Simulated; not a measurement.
# Simulated STM of WGe2N4, 2 layers, AA', part 2 of 4

Wanted: filled- and empty-state images of WGe2N4, 2 layers, AA'.

Plane-wave DFT, PBE-D3(BJ), built-in PAW (the session's first sound run).

So far. Step 2 (Relaxation): The lattice constant a goes from 3.020 to 2.998 Å.

## 3. Images and spectra

This step: plane-wave DFT, PBE-D3(BJ), built-in PAW; Tersoff-Hamann images.

In the Tersoff-Hamann model the current follows the density of the states between the Fermi level and the bias, at the tip's place. That density is a faint tail, so the mesh is dense, empty bands are added and converged tightly, and narrow windows give the spectrum.

The cell differs from the one that the last finished run ended in (c 66.829 → 34.669 Å).

The input, input.yaml:

```yaml
crystal:
  lattice:
    - [2.9981597521, 0.0, 0.0]
    - [-1.4990798761, 2.5964825099, 0.0]
    - [0.0, 0.0, 34.6692057016]
  atoms:
    - { symbol: "N", position: [0.0, 0.0, 0.2451743508] }
    - { symbol: Ge, position: [0.3333333333, 0.6666666667, 0.2635033172] }
    - { symbol: "N", position: [0.3333333333, 0.6666666667, 0.3176514701] }
    - { symbol: W, position: [0.0, 0.0, 0.3529130177] }
    - { symbol: "N", position: [0.3333333333, 0.6666666667, 0.3881665584] }
    - { symbol: Ge, position: [0.3333333333, 0.6666666667, 0.4422688517] }
    - { symbol: "N", position: [0.0, 0.0, 0.4603400932] }
    - { symbol: "N", position: [0.3333333333, 0.6666666667, 0.5396599068] }
    - { symbol: Ge, position: [0.0, 0.0, 0.5577311483] }
    - { symbol: "N", position: [0.0, 0.0, 0.6118334416] }
    - { symbol: W, position: [0.3333333333, 0.6666666667, 0.6470869823] }
    - { symbol: "N", position: [0.0, 0.0, 0.6823485299] }
    - { symbol: Ge, position: [0.0, 0.0, 0.7364966828] }
    - { symbol: "N", position: [0.3333333333, 0.6666666667, 0.7548256492] }
kpoints:
  mp_grid: { grid: [24, 24, 1] }
hamiltonian:
  xc: pbe
  dispersion: d3bj
scf:
  occupations: { method: fermi_dirac, width: 0.05 }
  convergence: { dr2_threshold: 1.0e-09 }
  n_extra_bands: 22
efield:
  axis: 3
  dipole_correction: true
  ramp_position: 0.97
  ramp_width: 0.06
output:
  band_densities:
    - { e_range: [-1.2, 0] }
    - { e_range: [-2.0, 0] }
    - { e_range: [-2.8, 0] }
    - { e_range: [0, 1.2] }
    - { e_range: [0, 2.0] }
    - { e_range: [0, 2.8] }
    - { e_range: [-3.0, -2.8] }
    - { e_range: [-2.8, -2.6] }
    - { e_range: [-2.6, -2.4] }
    - { e_range: [-2.4, -2.2] }
    - { e_range: [-2.2, -2.0] }
    - { e_range: [-2.0, -1.8] }
    - { e_range: [-1.8, -1.6] }
    - { e_range: [-1.6, -1.4] }
    - { e_range: [-1.4, -1.2] }
    - { e_range: [-1.2, -1.0] }
    - { e_range: [-1.0, -0.8] }
    - { e_range: [-0.8, -0.6] }
    - { e_range: [-0.6, -0.4] }
    - { e_range: [-0.4, -0.2] }
    - { e_range: [-0.2, 0.0] }
    - { e_range: [0.0, 0.2] }
    - { e_range: [0.2, 0.4] }
    - { e_range: [0.4, 0.6] }
    - { e_range: [0.6, 0.8] }
    - { e_range: [0.8, 1.0] }
    - { e_range: [1.0, 1.2] }
    - { e_range: [1.2, 1.4] }
    - { e_range: [1.4, 1.6] }
    - { e_range: [1.6, 1.8] }
    - { e_range: [1.8, 2.0] }
    - { e_range: [2.0, 2.2] }
    - { e_range: [2.2, 2.4] }
    - { e_range: [2.4, 2.6] }
    - { e_range: [2.6, 2.8] }
    - { e_range: [2.8, 3.0] }
  band_residual_tolerance: 0.0001
  dos: { projected: true, e_range: [-5, 4] }
  write_potential: true
  write_density: true
  volumetric_format: npy
```

Started as:

```bash
$ dft run input.yaml --threads 4 --pin off --max-ram 6144MiB --backend cpu --events-out ev --progress --plain --runs-dir out
```

Numbers of over 12 decimals in the logs are rounded to 6 here.

Log:

```text
[...]
Crystal: 14 atoms, lattice volume = 269.888 Å³
Basis set: ecut = 420 eV, 5107 PW (Γ)
Bands: 84, of which v1, the nominal top of the filled ones, is band 62 counted from 1 (61 counted from 0)
Symmetry: 6 space group operations
k-points: 61 of 576 (time reversal used)
[...]
SCF iter   1: F=—  HF=-41028.054256 eV  |F-HF|=—  |Δ(HF+E_count)|=         —  Δρ=4.80e-3  dr2=1.45e-1  ethr=1.77e-3  p=-0.000 e·Å  D=-7.76e-15 V/Å  ΔV_dip=0.00 eV  dr2_dipole=1.54e-10  V_vac-E_F(+/−)=5.20/5.20 eV  ⟨swp⟩=7.3  Hψ=22274  notcnv=0  defer=383
efield: sawtooth ramp at fractional position 0.9700 (set: `efield.ramp_position`, or a place that a band, a saddle search or an elastic batch's reference lends), width 0.0600; the density the first Hamiltonian is built on has a dipole p = -0.000 e·Å; the dipole correction subtracts the counter field D = -7.76e-15 V/Å, which shifts the + side's vacuum level by +0.00 eV against the − side's; the planar-averaged density in the ramp window peaks in size at 4.3e-5 e/Å³
[...]
SCF iter   2: F=—  HF=-41028.050234 eV  |F-HF|=—  |Δ(HF+E_count)|=   4.02e-3  Δρ=3.60e-3  dr2=7.58e-2  ethr=1.17e-4  p=-0.000 e·Å  D=-2.68e-6 V/Å  ΔV_dip=0.00 eV  dr2_dipole=1.51e-10  V_vac-E_F(+/−)=4.55/4.54 eV  ⟨swp⟩=2.3  Hψ=7950  notcnv=0  defer=920
[...]
SCF iter  11: F=-41028.044534 eV  HF=-41028.044534 eV  |F-HF|=8.29e-10  |Δ(HF+E_count)|=   2.79e-9  Δρ=3.92e-7  dr2=8.65e-10  ethr=1.00e-12  p=-0.000 e·Å  D=-9.19e-7 V/Å  ΔV_dip=0.00 eV  dr2_dipole=5.89e-11  V_vac-E_F(+/−)=4.60/4.60 eV  ⟨swp⟩=18.9  Hψ=25547  notcnv=0
SCF 1 converged in 11 iterations: F = -41028.044534 eV  dr2 = 8.65e-10
[...]
SCF converged after 11 iterations
Free energy (F): -41028.044534 eV
[...]
Internal energy: -41028.044534 eV  (E = F + TS)
E sigma→0 (E₀):  -41028.044534 eV
Entropy (-TS):   -0.000000 eV (-0.000 meV/atom)
Fermi energy:    6.301589 eV
Dipole field:    D = 0.000008 V/Å  (p = 0.000012 e·Å, saw-weighted, corrected)
Work function:   Φ+ = 4.5968 eV   Φ− = 4.5970 eV
Levels:          The Fermi level and band energies are counted from a zero that moves with the ramp; work functions are not
[...]
--- Band table (eV; the first three rows and the last of 61) ---
  k-point 0: bands = [... 58 lower, 3.0793, 3.6516, 5.2675, 5.5058, 7.4308, 7.5012, 7.6336, 7.7436, ... 18 higher]
  k-point 1: bands = [... 58 lower, 3.1898, 3.6752, 5.3182, 5.5250, 7.5016, 7.5532, 7.5682, 7.7316, ... 18 higher]
  k-point 2: bands = [... 58 lower, 3.3040, 3.6970, 5.3799, 5.5122, 7.4374, 7.5564, 7.6890, 7.8608, ... 18 higher]
  k-point 60: bands = [... 58 lower, 3.4098, 3.4098, 4.9152, 4.9201, 7.0259, 7.0260, 9.0519, 9.1212, ... 18 higher]
--- Band densities, each state counted as filled ---
  window                                       electrons  max residual (eV)  cut levels
  e_range: [-1.2, 0]                            0.423611             2.5e-6           0
  e_range: [-2, 0]                              2.458333             3.3e-6           0
  e_range: [-2.8, 0]                            4.295139             3.3e-6           0
  e_range: [0, 1.2]                             0.479167             4.3e-5           0
  e_range: [0, 2]                               5.486111             5.0e-5           0
  e_range: [0, 2.8]                            12.812500             5.0e-5           0
  e_range: [-3, -2.8]                           0.638889             2.9e-6           0
  e_range: [-2.8, -2.6]                         0.295139             1.4e-6           0
  e_range: [-2.6, -2.4]                         0.000000                  -           0
  e_range: [-2.4, -2.2]                         0.000000                  -           0
  e_range: [-2.2, -2]                           1.541667             3.3e-6           0
  e_range: [-2, -1.8]                           0.979167             3.3e-6           0
  e_range: [-1.8, -1.6]                         0.500000             3.3e-6           0
  e_range: [-1.6, -1.4]                         0.375000             2.1e-6           0
  e_range: [-1.4, -1.2]                         0.180556             2.2e-6           0
  e_range: [-1.2, -1]                           0.170139             2.5e-6           0
  e_range: [-1, -0.8]                           0.187500             2.4e-6           0
  e_range: [-0.8, -0.6]                         0.065972             2.4e-6           0
  e_range: [-0.6, -0.4]                         0.000000                  -           0
  e_range: [-0.4, -0.2]                         0.000000                  -           0
  e_range: [-0.2, 0]                            0.000000                  -           0
  e_range: [0, 0.2]                             0.000000                  -           0
  e_range: [0.2, 0.4]                           0.000000                  -           0
  e_range: [0.4, 0.6]                           0.000000                  -           0
  e_range: [0.6, 0.8]                           0.013889             7.6e-6           0
  e_range: [0.8, 1]                             0.166667             7.1e-6           0
  e_range: [1, 1.2]                             0.298611             4.3e-5           0
  e_range: [1.2, 1.4]                           0.857639             5.0e-5           0
  e_range: [1.4, 1.6]                           1.930556             3.3e-5           0
  e_range: [1.6, 1.8]                           1.062500             3.4e-5           0
  e_range: [1.8, 2]                             1.156250             3.1e-5           0
  e_range: [2, 2.2]                             1.354167             2.9e-5           0
  e_range: [2.2, 2.4]                           1.784722             2.6e-5           0
  e_range: [2.4, 2.6]                           2.201389             3.1e-5           0
  e_range: [2.6, 2.8]                           1.986111             3.4e-5           0
  e_range: [2.8, 3]                             0.958333             3.5e-5           0
```

Wall time 54 s (4 threads of Arm Neoverse V2, shared host); peak memory 1.8 GiB.

This step gave:

| Quantity | Value |
| --- | --- |
| dipole along the normal | 1.19e-5 e·Å |
| decay constant at -1.2 V | 1.186 Å⁻¹ |
| decay constant at -2 V | 1.206 Å⁻¹ |
| decay constant at -2.8 V | 1.289 Å⁻¹ |
| decay constant at +1.2 V | 0.9544 Å⁻¹ |
| decay constant at +2 V | 0.9676 Å⁻¹ |
| decay constant at +2.8 V | 0.9596 Å⁻¹ |

Tip height over the top atom over a1 and a2. Constant current at the density 3.617e-05 e/Å^3, sample bias +1.2 V.

Values in Å, 12 rows by 16 columns, each cell a mean:
```
2.524 2.522 2.517 2.512 2.506 2.500 2.495 2.493 2.493 2.496 2.502 2.507 2.514 2.518 2.522 2.524
2.519 2.516 2.512 2.507 2.501 2.497 2.494 2.493 2.495 2.499 2.505 2.510 2.515 2.518 2.520 2.520
2.511 2.509 2.504 2.500 2.496 2.494 2.493 2.494 2.497 2.500 2.505 2.508 2.511 2.513 2.513 2.513
2.502 2.500 2.498 2.495 2.493 2.492 2.492 2.494 2.496 2.498 2.501 2.503 2.504 2.504 2.504 2.504
2.495 2.494 2.494 2.493 2.492 2.492 2.493 2.493 2.494 2.494 2.495 2.495 2.495 2.495 2.495 2.495
2.492 2.493 2.494 2.495 2.495 2.495 2.494 2.493 2.491 2.490 2.488 2.486 2.486 2.486 2.488 2.490
2.493 2.496 2.499 2.499 2.499 2.498 2.495 2.492 2.488 2.484 2.481 2.480 2.480 2.482 2.486 2.489
2.499 2.503 2.505 2.506 2.504 2.500 2.496 2.491 2.485 2.481 2.477 2.477 2.479 2.483 2.489 2.494
2.508 2.511 2.512 2.511 2.507 2.503 2.495 2.489 2.483 2.480 2.478 2.479 2.484 2.489 2.496 2.502
2.517 2.518 2.518 2.515 2.510 2.504 2.495 2.489 2.484 2.482 2.482 2.485 2.492 2.498 2.506 2.512
2.522 2.523 2.521 2.516 2.510 2.504 2.496 2.491 2.487 2.486 2.489 2.494 2.501 2.508 2.514 2.519
2.525 2.524 2.520 2.516 2.508 2.502 2.496 2.492 2.490 2.491 2.496 2.501 2.509 2.515 2.521 2.524
```
Columns: a1 from 0 to 0.958; rows upwards: a2 from 0 to 0.958.

Tip height over the top atom over a1 and a2. Constant current at the density 2.666e-05 e/Å^3, sample bias +2 V.

Ten even steps from '0' (3.986 Å) to '9' (4.015 Å):
```
334444555566665555444433
344455566667666655544433
444556677777777665544433
445566778888877665544333
445667888998887665444334
455678899999887655443334
456778999999877654433334
456788999998876544333334
556789999998765543222234
566789999987665432222234
567788998877654322112234
566788888766543211111234
566778877665432110011234
556777776554321100011234
556666665543211000011234
455666554432110000011234
455555544322100000012234
445554443221100000112234
444444433221111111122334
444444333222111112223334
444433333222222222233333
333333333333333333333333
333334444444444444444333
333444444555555544444433
```
Columns: a1 from 0 to 0.958; rows upwards: a2 from 0 to 0.958.

Tip height over the top atom over a1 and a2. Constant current at the density 5.692e-07 e/Å^3, sample bias -1.2 V.

Ten even steps from '0' (3.994 Å) to '9' (4.010 Å):
```
001123344555555443321100
011233456666666543321100
112344566777766544321100
123446678888876644321111
233466788888876643321111
334567889998876543311111
345678899998876543211112
346688999998866433211123
456788999988765432111123
456788999887654321111123
456788888876543211111123
456788888765433110001133
456677776654331100001133
456666666543311000001133
445566554432110000001123
344444443321100000001123
333443333211000000001123
333333322111000000011122
222222111111000000111111
111111111111111111111111
111111111111111111111111
000011112222333222211110
000011123333333333211100
000112333444444433321100
```
Columns: a1 from 0 to 0.958; rows upwards: a2 from 0 to 0.958.

Tip height over the top atom over a1 and a2. Constant current at the density 1.043e-06 e/Å^3, sample bias -2.8 V.

Ten even steps from '0' (3.982 Å) to '9' (4.020 Å):
```
333344555666666555443333
333455566677766655543333
334556677777777665543333
345566788888887665543333
445667889999887665443333
455678899999887655433333
456788999999887654333333
456789999999876543322233
566789999998766533222233
567789999987765432212234
567789999877654321111234
567788888776543211111234
566788887665432100001234
566777776654321000001234
556666665543210000001234
455666554332100000001233
455555543321100000011233
445554433221100000112233
444444332211100001112233
333333332221111111222333
333333332222222222223333
333333333333333333333333
333333333344444433333333
333334444555555544443333
```
Columns: a1 from 0 to 0.958; rows upwards: a2 from 0 to 0.958.

Density over a1 and a2. Constant height 4 Å over the top atom, sample bias +1.2 V.

Ten even steps from '0' (2.33 × 1e-6 e/Å³) to '9' (2.35 × 1e-6 e/Å³):
```
555677788777777887776555
556778888888888888776555
567788999988999988776555
677899999999999998776555
778899999999999988776556
778999999999999987765556
788999999999999887655556
788999999999998876554556
778999999999987755444455
778899999998877544333445
678899999988765432222345
678999999987654221112245
678999999876542111111245
778999998775421100011245
788999988754211000011245
788898887543210000012345
778888776542110000112456
777777765432110001123456
777777655432111111234556
666666554432211122344556
555555555443222234455555
555555555544444445555555
555556666555555556666555
555567777776667777776555
```
Columns: a1 from 0 to 0.958; rows upwards: a2 from 0 to 0.958.

Table of local density of states 4 A over the top atom by energy, zero at the Fermi level of the run, which the smearing sets inside the gap; values in e/(Å³ eV):

```csv
energy (eV),mean over the cell,over N (atom 14),over Ge (atom 13)
-2.90,1.8e-6,2.1e-6,1.7e-6
-2.70,2.0e-6,2.1e-6,1.9e-6
-2.30,0,0,0
-2.10,2.2e-7,2.8e-7,2.5e-7
-1.70,1.5e-8,2.8e-8,1.3e-8
-1.50,1.3e-8,2.0e-8,8.8e-9
-1.30,7.1e-8,8.0e-8,6.5e-8
-0.90,1.6e-6,1.7e-6,1.6e-6
-0.70,8.4e-7,8.5e-7,8.4e-7
-0.50,0,0,0
-0.10,0,0,0
0.10,0,0,0
0.50,0,0,0
0.70,2.7e-10,8.1e-10,1.2e-13
0.90,6.0e-9,6.6e-9,8.1e-9
1.30,4.9e-5,4.9e-5,4.8e-5
1.50,2.7e-5,2.9e-5,2.6e-5
1.70,2.4e-5,2.5e-5,2.5e-5
2.10,1.0e-5,1.1e-5,1.0e-5
2.30,7.3e-6,7.6e-6,7.8e-6
2.70,1.7e-5,1.6e-5,1.8e-5
2.90,1.5e-5,1.5e-5,1.6e-5
```

States from -2 to 0 eV. Planar mean of the window's density against height over the top atom:

```csv
height over the top atom (Å),planar mean of the window's density (e/Å³)
1.50,2.2e-4
1.75,1.2e-4
2.00,6.8e-5
2.25,3.8e-5
2.50,2.1e-5
2.75,1.2e-5
3.00,6.6e-6
3.25,3.7e-6
3.50,2.0e-6
3.75,1.1e-6
4.00,6.1e-7
4.25,3.3e-7
4.50,1.8e-7
4.75,9.8e-8
5.00,5.4e-8
5.25,2.9e-8
5.50,1.6e-8
5.75,8.7e-9
6.00,4.8e-9
6.25,2.6e-9
6.50,1.4e-9
6.75,7.8e-10
7.00,4.3e-10
```

Projected DOS per atom over height of the atomic layer and energy from the Fermi level. Layers: N Ge N W N Ge N N Ge N W N Ge N from below.

Ten even steps from '_' (0.00 states/eV) to '@' (2.77 states/eV), each cell a mean:
```
..::..==..::....::..==..::..
__....==....____....==....__
__..__--__..____..__--__..__
__....@@....____....@@....__
__....++....____....++....__
....__==__........__==__....
__..__--____________--__..__
____________________________
____________________________
____________________________
____________________________
____________________________
______..____________..______
______::____________::______
______@@____________@@______
____________________________
____________________________
::__..__..__----__..__..__::
++__--..--__====__--..--__++
--__==::==__----__==::==__--
--__==::==__----__==::==__--
..__::..::__....__::..::__..
```
Columns: height of the atomic layer (Å) from 8.5 to 26.2 (not evenly spaced); rows upwards: energy from the Fermi level (eV) from -4.97 to 3.92.

Band density in the ca plane at fractional y = 0.667, with atoms of Ge and N and W within 0.2 Å of it.

Ten steps, logarithmic in the rise over the least value, from '0' (-0.04 × 1e-2 Å⁻³) to '9' (2.06 × 1e-2 Å⁻³), each cell a mean:
```
22222222222333332223554896554222233333223333
22222222222333332223554896554222233333223333
22222222222333333444554785454443333332233333
22222222222333345666664554666665433332345566
22222222222333324789886335889875233333347899
22222222222333313789886335889885033333347899
22222222222333345666664554666765433332345676
22222222222333334444554775454444323332233333
```
Columns run along c (16.0 Å, from fractional 0.10 to 0.57 of the cell), rows up along a (3.0 Å). Atoms in or near the plane, at fractional coordinates: Ge at (0.26, 0.33), N at (0.32, 0.33), N at (0.39, 0.33), Ge at (0.44, 0.33), N at (0.54, 0.33).

Band density in the ca plane at fractional y = 0.667, with atoms of Ge and N and W within 0.2 Å of it.

Values in Å⁻³, 5 rows by 16 columns, each cell a mean:
```
0.00 0.00 0.00 0.00 0.00 0.00 0.00 0.00 0.00 0.00 0.01 0.11 0.02 0.00 0.00 0.00
0.00 0.00 0.00 0.00 0.00 0.00 0.00 0.00 0.00 0.00 0.01 0.07 0.02 0.01 0.00 0.00
0.00 0.00 0.00 0.00 0.00 0.00 0.00 0.00 0.00 0.02 0.04 0.01 0.03 0.03 0.00 0.00
0.00 0.00 0.00 0.00 0.00 0.00 0.00 0.00 0.00 0.03 0.05 0.00 0.04 0.04 0.00 0.00
0.00 0.00 0.00 0.00 0.00 0.00 0.00 0.00 0.00 0.01 0.02 0.04 0.02 0.01 0.00 0.00
```
Columns run along c (16.0 Å, from fractional 0.02 to 0.49 of the cell), rows up along a (3.0 Å). Atoms in or near the plane, at fractional coordinates: Ge at (0.26, 0.33), N at (0.32, 0.33), N at (0.39, 0.33), Ge at (0.44, 0.33).

Band density in the ca plane at fractional y = 0.667, with atoms of Ge and N and W within 0.2 Å of it.

Ten steps, logarithmic in the rise over the least value, from '0' (0.00 Å⁻³) to '9' (0.43 Å⁻³), each cell a mean:
```
21101111100000001122224665322221100000000000
21001111100000001222224665322221100000000000
32111001000011111122344786443211001110000000
54321000000233331123566887764210233321000000
75422200001366653124689889975311365541000000
75422200001366653124689889975311365542000000
54321000000244332123577887764211233321000000
32211001000111111123444786443211011110000000
```
Columns run along c (16.0 Å, from fractional 0.40 to 0.86 of the cell), rows up along a (3.0 Å). Atoms in or near the plane, at fractional coordinates: Ge at (0.44, 0.33), N at (0.54, 0.33), W at (0.65, 0.33), N at (0.75, 0.33).

Over the biases and setpoints the corrugation runs from 0.0039 to 0.23 Å.

(Part 2 of 4 ends here.)

[Logs are printed without paths, hosts, clocks, repeated set-up lines and the standing remarks that a program may print on its own settings, such as how far it seeks lower states.]

[Hosts, paths, dates, database ids (printed as entryN), source tags and the programs' standing remarks are cut or masked in the printed files.]
